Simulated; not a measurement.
# CdSe monolayer under uniaxial strain along a, the zigzag direction, with the width clamped, part 3 of 3

Wanted: the shifts of the zone-centre modes of CdSe monolayer with strain.

DFT PBEsol, scalar-relativistic, plane waves, PAW; PAW set soft_1.

So far, highest optical mode at the zone centre (no LO-TO term) (cm⁻¹): step 4 (zone-centre response at rest) 213; step 6 (strain 5 %) 193.

**7. A member of the series: uniaxial strain of -3 % along a, the zigzag direction, with the width clamped (continued)**

Relaxation path:

| step | energy less that of the first step (eV) | largest force component (eV/Å) |
| --- | --- | --- |
| 1 | 0.0000 | 0.1092 |
| 2 | -0.0011 | 0.0201 |
| 3 | -0.0013 | 0.0018 |
| 4 | -0.0013 | 0.0000 |

Forces are held to the 2 operations that the run works with; a distortion that breaks them can't arise in this run.

The atoms that moved most (Å):

| atom | dx | dy | dz | length |
| --- | --- | --- | --- | --- |
| Cd1 | 0.000 | 0.006 | 0.020 | 0.021 |
| Se2 | 0.000 | -0.006 | -0.020 | 0.021 |

The relaxed structure:

```xyz
2
Lattice="4.2306 0.0000 0.0000 -2.1153 3.7771 0.0000 0.0000 0.0000 24.4000" Properties=species:S:1:pos:R:3
Cd    0.0000    2.5364   10.2105
Se    2.1153    1.2407    9.7895
```

This step gave:

```
gap on the k-mesh : 1.275 eV
area per atom     : 7.99 Å²
```

The largest force component left is 0.038 meV/Å.

**8. Modes of this member: uniaxial strain of -3 % along a, the zigzag direction, with the width clamped**

The zone-centre modes follow for uniaxial strain of -3 % along a, the zigzag direction, with the width clamped.

input.yaml reads:

```yaml
crystal:
  lattice:
    - [4.2306131057, 0.0, 0.0]
    - [-2.1153065528, 3.777132395, 0.0]
    - [0.0, 0.0, 24.4]
  atoms:
    - { symbol: Cd, position: [0.335755044, 0.6715100879, 0.4184649635] }
    - { symbol: Se, position: [0.664244956, 0.3284899121, 0.4012071677] }
  periodic: [true, true, false]
kpoints:
  mp_grid: { grid: [9, 9, 1] }
hamiltonian:
  xc: pbesol
  pseudopotentials: { kind: paw, paw: { folder: soft_1 }, xc_functional: pbe }
scf:
  occupations: { method: fixed }
output:
  eigenvalues: true
phonons:
  method: dfpt
```

The run is started by

```sh
$ dft run input.yaml --threads 4 --pin off --max-ram 16384MiB --backend cpu --events-out ev --progress --plain --runs-dir out
```

Numbers of over 12 decimals in the logs are rounded to 6 here.

The log of the run:

```text
zone centre: on kpoints.mp_grid the ground state, and the responses unless they are solved on pairs of k-points, stand on 25 of the mesh's 81 k-points, reduced under 2 symmetry operations, with k and −k counted as one. Each operation leaves every solved displacement unchanged or reverses it
[...]
Crystal: 2 atoms, lattice volume = 389.902 Å³
[...]
k-point 2: bands = [... 14 lower, -12.8354, -7.8302, -6.6440, -6.0361, -2.5884, -0.8656 (-0.8657°), 0.1560, 0.5021]
  k-point 24: bands = [... 14 lower, -12.6790, -8.9139, -7.3843, -6.1264, -1.8740, -0.3750 (-0.3749°), 0.3324, 1.2153]
  ° read free of the cell's end (the report's vacuum.weakly_bound_levels)
[...]
ASR residual: 6.466e-5 → 0.000e0 eV/Å²; symmetrization residual: 1.478e-5 eV/Å²
  ASR residual per site (eV/Å²): 6.47e-5 3.53e-5
  Γ frequencies (cm⁻¹): 0.00 0.00 0.00 73.23 218.22 223.65
[...]
[key lines of the parts left out:]
SCF converged after 11 iterations
Free energy (F): -13608.826479 eV
Fermi energy:    -5.433122 eV
```

The job ended after 45 s (4 threads of Arm Neoverse V1, shared host; peak memory 1.2 GiB; 2.9 min of CPU time).

This step gave:

```
sum-rule residual before enforcement                    : 6.47e-5 eV/Å²
point group                                             : m
highest optical mode at the zone centre (no LO-TO term) : 223.7 cm⁻¹
lowest optical zone-centre mode                         : 73.23 cm⁻¹
```

Without the LO-TO term. Patterns of degenerate modes are one choice out of their space. The modes at Γ (shares of kinetic energy by element, %):

| mode | frequency (cm⁻¹) | symmetry | Cd % | Se % |
| --- | --- | --- | --- | --- |
| 1 | 0.0 | acoustic | 59 | 41 |
| 2 | 0.0 | acoustic | 59 | 41 |
| 3 | 0.0 | acoustic | 59 | 41 |
| 4 | 73.2 | A' | 41 | 59 |
| 5 | 218.2 | A'' | 41 | 59 |
| 6 | 223.7 | A' | 41 | 59 |

Displacements in mode 4 (73.2 cm⁻¹), the largest set to 1:
```
Cd1  0.00  0.00 -0.70
Se2  0.00  0.00  1.00
```

Displacements in mode 6 (223.7 cm⁻¹), the largest set to 1:
```
Cd1  0.00 -0.70  0.00
Se2  0.00  1.00  0.00
```

The lowest optical mode is real, 73.2 cm⁻¹, and the highest lies at 223.7 cm⁻¹.

For the highest optical mode at the zone centre (no LO-TO term), step 4 gave 213 cm⁻¹; this run, with strain -3 %, gives 224 cm⁻¹ (+5 %).

**9. All members side by side**

The members are set side by side, also those not shown above.

Energies are extrapolated to zero smearing, and E0 is that at rest; the cell is clamped and the atoms are relaxed. State of the crystal along the series:

| strain (%) | E - E0 (meV/atom) | gap on mesh (eV) |
| --- | --- | --- |
| -3 | 7.592 | 1.275 |
| -2 | 3.378 | 1.27 |
| -1 | 0.8422 | 1.261 |
| 0 | 0 | 1.247 |
| 1 | 0.8566 | 1.165 |
| 2 | 3.415 | 1.082 |
| 3 | 7.664 | 0.9992 |
| 4 | 13.61 | 0.9259 |
| 5 | 21.41 | 0.8701 |

Optical modes are counted from below at rest and tracked from member to member by their patterns, and modes that stay within 0.3 cm⁻¹ of each other stand once; labels, where given, are those at rest, then, where named, those of the strained cell; the cell is clamped and the atoms are relaxed. Optical modes along the series:

| strain (%) | optical mode 1 A1 to A' (cm⁻¹) | optical mode 2 E to A' single part (cm⁻¹) | optical mode 3 E to A'' single part (cm⁻¹) |
| --- | --- | --- | --- |
| -3 | 73.23 | 223.7 | 218.2 |
| -2 | 66.94 | 220 | 216.9 |
| -1 | 60.04 | 216.3 | 215.1 |
| 0 | 52.43 | 212.7 | 212.7 |
| 1 | 44.7 | 209 | 209.6 |
| 2 | 34.99 | 205.4 | 206 |
| 3 | 21.68 | 202 | 201.9 |
| 4 | 10.77 | 198 | 196.4 |
| 5 | 20.96 | 193 | 189.2 |

Value and slope at zero strain of a cubic (a lower polynomial where under five rows exist) through the rows within 2 % of rest. Slopes at rest:

| mode | frequency (cm⁻¹) | shift per percent of strain (cm⁻¹) |
| --- | --- | --- |
| optical mode 2 E to A' single part | 212.7 | -3.69 |
| optical mode 3 E to A'' single part | 212.7 | -2.77 |

**10. Results**

```yaml
members: 9
highest_optical_mode_at_the_zone_centre_no_lo_to_term_at_rest: 212.7 cm⁻¹
optical_mode_2_e_to_a_single_part_shift_per_percent: -3.69 cm⁻¹
optical_mode_3_e_to_a_single_part_shift_per_percent: -2.77 cm⁻¹
```

What this shows: The strain lowers the symmetry: the level at 212.7 cm⁻¹ splits, into 193.0 and 189.2 cm⁻¹ at +5 %. Within 2 % of rest optical mode 3 E to A'' single part bends away from a straight line, so a single slope holds only near rest. The fastest shift in the table of slopes is -3.7 cm⁻¹ for each percent (optical mode 2 E to A' single part). The width is clamped, so the contraction across the strain that a free sheet shows is left out. These are harmonic frequencies at zero temperature: anharmonic shifts, linewidths and thermal expansion are left out. The starting cell was built on a prototype and not taken from a measurement. The PAW files were made for PBE; the program adapts parts of them to the functional of the run, but their partial waves stay those of PBE, an approximation that was not tested in this session. Only the zone centre was solved, so an instability at another wavevector cannot show here. In a sheet the LO-TO splitting vanishes at the zone centre, so no such term is missing here.

[Logs are printed without paths, hosts, clocks, repeated set-up lines and the standing remarks that a program may print on its own settings, such as how far it seeks lower states.]

[Hosts, paths, dates, database ids (printed as entryN), source tags and the programs' standing remarks are cut or masked in the printed files.]
